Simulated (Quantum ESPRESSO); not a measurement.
# Band extrema and thermoelectric coefficients of LaP (invented, zincblende type)

How do electrons and holes move in LaP (invented, zincblende type)? Find the band edges, their curvature and the transport coefficients against doping.

Main program and level: Quantum ESPRESSO 7.5; DFT PBE, scalar-relativistic, plane waves, SSSP efficiency pseudopotentials.

## (1) Set-up

It takes space group F-43m (No. 216, cubic). Conventional cell: a = 7.321 Å, b = 7.321 Å, c = 7.321 Å, α = 90.00°, β = 90.00°, γ = 90.00°. Nearest to La lie 4 P at 3.17 Å. Nearest to P lie 4 La at 3.17 Å. Farther neighbours are not listed.

## (2) A first look on a coarse mesh

A cheap first run: it tells metal from semiconductor and sets the mesh and the occupations of what follows.

The input, probe.in:

```
&control
   calculation = 'scf'
   prefix = 'x'
   outdir = './tmp'
   pseudo_dir = './pseudo'
   tprnfor = .true.
   tstress = .true.
   verbosity = 'high'
/
&system
   ibrav = 0
   nat = 2
   ntyp = 2
   ecutwfc = 45.0
   ecutrho = 360.0
   occupations = 'smearing'
   smearing = 'gaussian'
   degauss = 0.01
/
&electrons
   conv_thr = 1.0d-07
   mixing_beta = 0.7
   electron_maxstep = 100
/
ATOMIC_SPECIES
 La    138.9055  La.upf
 P      30.9738  P.upf
CELL_PARAMETERS angstrom
     0.000000000    3.660400000    3.660400000
     3.660400000    0.000000000    3.660400000
     3.660400000    3.660400000    0.000000000
ATOMIC_POSITIONS crystal
 La     0.000000000   0.000000000   0.000000000
 P      0.250000000   0.250000000   0.250000000
K_POINTS automatic
 4 4 4 0 0 0
```

The run is started by

```bash
> OMP_NUM_THREADS=1 mpirun -n 4 pw.x -nk 4 -in probe.in > probe.out
```

Log:

```text
Program PWSCF v.7.5

     This program is part of the open-source Quantum ESPRESSO suite
     for quantum simulation of materials; please cite
         "P. Giannozzi et al., J. Phys.:Condens. Matter 21 395502 (2009);
         "P. Giannozzi et al., J. Phys.:Condens. Matter 29 465901 (2017);
         "P. Giannozzi et al., J. Chem. Phys. 152 154105 (2020);
     in publications or presentations arising from this work. More details at

     file La.upf: wavefunction(s)  6S 0P 5D 0D 4F 0F renormalized
     Message from routine setup:
     using ibrav=0 with symmetry is DISCOURAGED, use correct ibrav instead

     G-vector sticks info
     --------------------
     sticks:   dense  smooth     PW     G-vecs:    dense   smooth      PW
     Sum        2383    1189    349                76393    26933    4279

     Using Slab Decomposition

     bravais-lattice index     =            0
     lattice parameter (alat)  =       9.7823  a.u.
     unit-cell volume          =     661.9303 (a.u.)^3
     number of atoms/cell      =            2
     number of atomic types    =            2
     number of electrons       =        16.00
     number of Kohn-Sham states=           12
     kinetic-energy cutoff     =      45.0000  Ry
     charge density cutoff     =     360.0000  Ry
     scf convergence threshold =      1.0E-07
     mixing beta               =       0.7000
     number of iterations used =            8  plain     mixing
     Exchange-correlation= PBE
                           (   1   4   3   4   0   0   0)

     celldm(1)=   9.782332  celldm(2)=   0.000000  celldm(3)=   0.000000
     celldm(4)=   0.000000  celldm(5)=   0.000000  celldm(6)=   0.000000

     crystal axes: (cart. coord. in units of alat)
               a(1) = (   0.000000   0.707107   0.707107 )
               a(2) = (   0.707107   0.000000   0.707107 )
               a(3) = (   0.707107   0.707107   0.000000 )

     reciprocal axes: (cart. coord. in units 2 pi/alat)
               b(1) = ( -0.707107  0.707107  0.707107 )
               b(2) = (  0.707107 -0.707107  0.707107 )
               b(3) = (  0.707107  0.707107 -0.707107 )

     PseudoPot. # 1 for La read from file:
     ./pseudo/La.upf
     Pseudo is Projector augmented-wave + core cor, Zval = 11.0
     Shape of augmentation charge: BESSEL
     Using radial grid of 1101 points,  8 beta functions with:
                l(1) =   0
                l(2) =   0
                l(3) =   1
                l(4) =   1
                l(5) =   2
                l(6) =   2
                l(7) =   3
                l(8) =   3
     Q(r) pseudized with 0 coefficients

     PseudoPot. # 2 for P  read from file:
     ./pseudo/P.upf
     Pseudo is Ultrasoft + core correction, Zval =  5.0
     Using radial grid of 1147 points,  6 beta functions with:
                l(1) =   0
                l(2) =   0
                l(3) =   1
                l(4) =   1
                l(5) =   2
                l(6) =   2
     Q(r) pseudized with 0 coefficients

     atomic species   valence    mass     pseudopotential
     La               11.00   138.90550     La( 1.00)
     P                 5.00    30.97380     P ( 1.00)

     24 Sym. Ops. (no inversion) found

                                    s                        frac. trans.

      isym =  1     identity

 cryst.   s( 1) = (     1          0          0      )
                  (     0          1          0      )
                  (     0          0          1      )

 cart.    s( 1) = (  1.0000000 -0.0000000  0.0000000 )
                  ( -0.0000000  1.0000000  0.0000000 )
                  ( -0.0000000  0.0000000  1.0000000 )

      isym =  2     180 deg rotation - cart. axis [0,0,1]

 cryst.   s( 2) = (     0          1         -1      )
                  (     1          0         -1      )
                  (     0          0         -1      )

 cart.    s( 2) = ( -1.0000000  0.0000000  0.0000000 )
                  (  0.0000000 -1.0000000  0.0000000 )
                  (  0.0000000 -0.0000000  1.0000000 )

      isym =  3     180 deg rotation - cart. axis [0,1,0]

 cryst.   s( 3) = (     0         -1          1      )
                  (     0         -1          0      )
                  (     1         -1          0      )

 cart.    s( 3) = ( -1.0000000 -0.0000000 -0.0000000 )
                  (  0.0000000  1.0000000 -0.0000000 )
                  (  0.0000000  0.0000000 -1.0000000 )

      isym =  4     180 deg rotation - cart. axis [1,0,0]

 cryst.   s( 4) = (    -1          0          0      )
                  (    -1          0          1      )
                  (    -1          1          0      )

 cart.    s( 4) = (  1.0000000  0.0000000 -0.0000000 )
                  ( -0.0000000 -1.0000000 -0.0000000 )
                  ( -0.0000000 -0.0000000 -1.0000000 )

      isym =  5     120 deg rotation - cart. axis [-1,-1,-1]

 cryst.   s( 5) = (     0          0          1      )
[...]
cart.    s( 5) = (  0.0000000  1.0000000 -0.0000000 )
[...]
isym =  6     120 deg rotation - cart. axis [-1,1,1]

 cryst.   s( 6) = (     1         -1          0      )
[...]
cart.    s( 6) = ( -0.0000000 -1.0000000 -0.0000000 )
[...]
isym =  7     120 deg rotation - cart. axis [1,1,-1]

 cryst.   s( 7) = (    -1          1          0      )
[...]
cart.    s( 7) = ( -0.0000000  1.0000000  0.0000000 )
[...]
isym =  8     120 deg rotation - cart. axis [1,-1,1]

 cryst.   s( 8) = (     0          0         -1      )
[...]
cart.    s( 8) = (  0.0000000 -1.0000000  0.0000000 )
[...]
isym =  9     120 deg rotation - cart. axis [1,1,1]

 cryst.   s( 9) = (     0          1          0      )
[...]
cart.    s( 9) = ( -0.0000000  0.0000000  1.0000000 )
[...]
isym = 10     120 deg rotation - cart. axis [-1,1,-1]

 cryst.   s(10) = (    -1          0          1      )
[...]
cart.    s(10) = (  0.0000000 -0.0000000  1.0000000 )
[...]
isym = 11     120 deg rotation - cart. axis [1,-1,-1]

 cryst.   s(11) = (     1          0         -1      )
[...]
cart.    s(11) = (  0.0000000  0.0000000 -1.0000000 )
[...]
isym = 12     120 deg rotation - cart. axis [-1,-1,1]

 cryst.   s(12) = (     0         -1          0      )
[...]
cart.    s(12) = ( -0.0000000 -0.0000000 -1.0000000 )
[...]
261 MiB given to the printing process from OS
            79 MiB allocation reported by mallinfo(arena+hblkhd)
------------------
     ethr =  1.87E-08,  avg # of iterations =  4.1

     negative rho (up, down):  1.177E-04 0.000E+00

     End of self-consistent calculation

          k = 0.0000 0.0000 0.0000 (  3383 PWs)   bands (ev):

   -29.5358 -13.0936 -13.0936 -13.0936  -4.5913   2.5675   2.5675   2.5675
     4.6729   5.2052   5.2052   5.2053

     occupation numbers
     1.0000   1.0000   1.0000   1.0000   1.0000   1.0000   1.0000   1.0000
     0.0000   0.0000   0.0000   0.0000

          k = 0.1768 0.1768-0.1768 (  3377 PWs)   bands (ev):

   -29.5345 -13.1322 -13.0986 -13.0986  -4.4625   2.3316   2.7017   2.7017
     5.0321   5.1900   5.1996   5.2008

     occupation numbers
     1.0000   1.0000   1.0000   1.0000   1.0000   1.0000   1.0000   1.0000
     0.0000   0.0000   0.0000   0.0000

          k =-0.3536-0.3536 0.3536 (  3354 PWs)   bands (ev):

   -29.5332 -13.1700 -13.1037 -13.1037  -4.3397   2.3888   2.8169   2.8169
     5.0956   5.1581   5.1704   5.1705

     occupation numbers
     1.0000   1.0000   1.0000   1.0000   1.0000   1.0000   1.0000   1.0000
     0.0000   0.0000   0.0000   0.0000

          k = 0.3536 0.0000 0.0000 (  3359 PWs)   bands (ev):

   -29.5340 -13.1338 -13.1058 -13.1058  -4.4197   2.1462   2.8527   2.8527
     5.0213   5.1441   5.2032   5.2159

     occupation numbers
     1.0000   1.0000   1.0000   1.0000   1.0000   1.0000   1.0000   1.0000
     0.0000   0.0000   0.0000   0.0000

          k =-0.1768-0.5303 0.5303 (  3366 PWs)   bands (ev):

   -29.5327 -13.1616 -13.1208 -13.1108  -4.2970   2.2883   2.8978   3.0182
     4.9956   5.1626   5.1685   5.1993

     occupation numbers
     1.0000   1.0000   1.0000   1.0000   1.0000   1.0000   1.0000   1.0000
     0.0000   0.0000   0.0000   0.0000

          k = 0.0000-0.3536 0.3536 (  3378 PWs)   bands (ev):

   -29.5332 -13.1520 -13.1217 -13.1037  -4.3377   2.4329   2.7070   2.8689
     5.0714   5.1721   5.1752   5.1898

     occupation numbers
     1.0000   1.0000   1.0000   1.0000   1.0000   1.0000   1.0000   1.0000
     0.0000   0.0000   0.0000   0.0000

          k =-0.7071 0.0000 0.0000 (  3378 PWs)   bands (ev):

   -29.5323 -13.1727 -13.1180 -13.1180  -4.2564   2.0260   3.2437   3.2437
     4.8917   5.1544   5.1654   5.2138

     occupation numbers
     1.0000   1.0000   1.0000   1.0000   1.0000   1.0000   1.0000   1.0000
     0.0000   0.0000   0.0000   0.0000

          k =-0.7071 0.3536 0.0000 (  3380 PWs)   bands (ev):

   -29.5323 -13.1598 -13.1311 -13.1182  -4.2563   2.5755   2.5762   3.2566
     4.8635   5.1637   5.1718   5.1987

     occupation numbers
     1.0000   1.0000   1.0000   1.0000   1.0000   1.0000   1.0000   1.0000
     0.0000   0.0000   0.0000   0.0000

     the Fermi energy is     3.9416 ev

!    total energy              =    -472.38267492 Ry
     estimated scf accuracy    <       0.00000008 Ry
     smearing contrib. (-TS)   =      -0.00000000 Ry
     internal energy E=F+TS    =    -472.38267492 Ry

     The total energy is F=E-TS. E is the sum of the following terms:
     one-electron contribution =     -22.81054445 Ry
     hartree contribution      =      16.01489037 Ry
     xc contribution           =     -17.22744937 Ry
     ewald contribution        =     -54.76261433 Ry
     one-center paw contrib.   =    -393.59695713 Ry
      -> PAW hartree energy AE =      33.70991912 Ry
      -> PAW hartree energy PS =     -33.70468906 Ry
      -> PAW xc energy AE      =    -405.21020949 Ry
      -> PAW xc energy PS      =      11.60802229 Ry
      -> total E_H with PAW    =      16.02012043 Ry
      -> total E_XC with PAW   =    -410.82963657 Ry

     convergence has been achieved in  22 iterations

     negative rho (up, down):  1.177E-04 0.000E+00

     Forces acting on atoms (cartesian axes, Ry/au):

     atom    1 type  1   force =    -0.00000000   -0.00000000   -0.00000000
     atom    2 type  2   force =    -0.00000000    0.00000000   -0.00000000
     The non-local contrib.  to forces
     atom    1 type  1   force =    -0.00000000    0.00000000    0.00000000
     atom    2 type  2   force =     0.00000000   -0.00000000    0.00000000
     The ionic contribution  to forces
     atom    1 type  1   force =     0.00000000   -0.00000000   -0.00000000
     atom    2 type  2   force =    -0.00000000    0.00000000   -0.00000000
     The local contribution  to forces
     atom    1 type  1   force =    -0.00000000   -0.00000000    0.00000000
     atom    2 type  2   force =     0.00000000    0.00000000    0.00000000
     The core correction contribution to forces
     atom    1 type  1   force =     0.00000000    0.00000000    0.00000000
     atom    2 type  2   force =    -0.00000000   -0.00000000   -0.00000000
     The Hubbard contrib.    to forces
     atom    1 type  1   force =     0.00000000    0.00000000    0.00000000
     atom    2 type  2   force =     0.00000000    0.00000000    0.00000000
     The SCF correction term to forces
     atom    1 type  1   force =     0.00000000   -0.00000000   -0.00000000
     atom    2 type  2   force =    -0.00000000    0.00000000    0.00000000

     Total force =     0.000000     Total SCF correction =     0.000000

     Computing stress (Cartesian axis) and pressure

     negative rho (up, down):  1.177E-04 0.000E+00
          total   stress  (Ry/bohr**3)                   (kbar)     P=      -77.98
  -0.00053012  -0.00000000   0.00000000          -77.98       -0.00        0.00
  -0.00000000  -0.00053012   0.00000000           -0.00      -77.98        0.00
   0.00000000   0.00000000  -0.00053012            0.00        0.00      -77.98

     kinetic stress (kbar)   3385.61      0.00      0.00
                                0.00   3385.61     -0.00
                                0.00      0.00   3385.61

     local   stress (kbar)  -2493.94      0.00      0.00
                                0.00  -2493.94     -0.00
                                0.00     -0.00  -2493.94

     nonloc. stress (kbar)   2968.05      0.00     -0.00
                                0.00   2968.05     -0.00
                               -0.00     -0.00   2968.05

     hartree stress (kbar)   1186.36     -0.00     -0.00
                               -0.00   1186.36      0.00
                               -0.00      0.00   1186.36

     exc-cor stress (kbar)    175.77     -0.00      0.00
                               -0.00    175.77     -0.00
                                0.00     -0.00    175.77

     corecor stress (kbar)  -1243.08     -0.00      0.00
                               -0.00  -1243.08      0.00
                                0.00      0.00  -1243.08

     ewald   stress (kbar)  -4056.75      0.00      0.00
                                0.00  -4056.75      0.00
                                0.00      0.00  -4056.75

     hubbard stress (kbar)      0.00      0.00      0.00
                                0.00      0.00      0.00
                                0.00      0.00      0.00

     DFT-D   stress (kbar)      0.00      0.00      0.00
[...]
XDM     stress (kbar)      0.00      0.00      0.00
[...]
dft-nl  stress (kbar)      0.00      0.00      0.00
                                0.00      0.00      0.00
                                0.00      0.00      0.00

     TS-vdW  stress (kbar)      0.00      0.00      0.00
                                0.00      0.00      0.00
                                0.00      0.00      0.00

     MDB     stress (kbar)      0.00      0.00      0.00
                                0.00      0.00      0.00
                                0.00      0.00      0.00

     3D-RISM stress (kbar)      0.00      0.00      0.00
                                0.00      0.00      0.00
                                0.00      0.00      0.00

     Writing all to output data dir ./tmp/x.save/ :
     XML data file, charge density, pseudopotentials, collected wavefunctions

   JOB DONE.
```

It took 21 s on 4 MPI ranks of Arm Neoverse V2, shared host; peak memory 0.26 GiB; 84 s of CPU time.

A gap read on the k-mesh alone can miss the band edges.

This step gave:

```yaml
free_energy: -6427.0937 eV
energy_per_atom: -3213.5469 eV
volume_per_atom: 49.04 Å³
pressure: -7.798 GPa
gap_on_the_ground_state_mesh: 1.416 eV
```

The cell starts stretched (-7.8 GPa), and the mesh shows a gap of 1.42 eV.

(Continued in part 2 of 7.)

[Launcher and loader lines and one remark on files are left out of these logs.]

[Logs are printed without paths, hosts, clocks, repeated set-up lines and the standing remarks that a program may print on its own settings, such as how far it seeks lower states.]

[Hosts, paths, dates, database ids (printed as entryN), source tags and the programs' standing remarks are cut or masked in the printed files.]
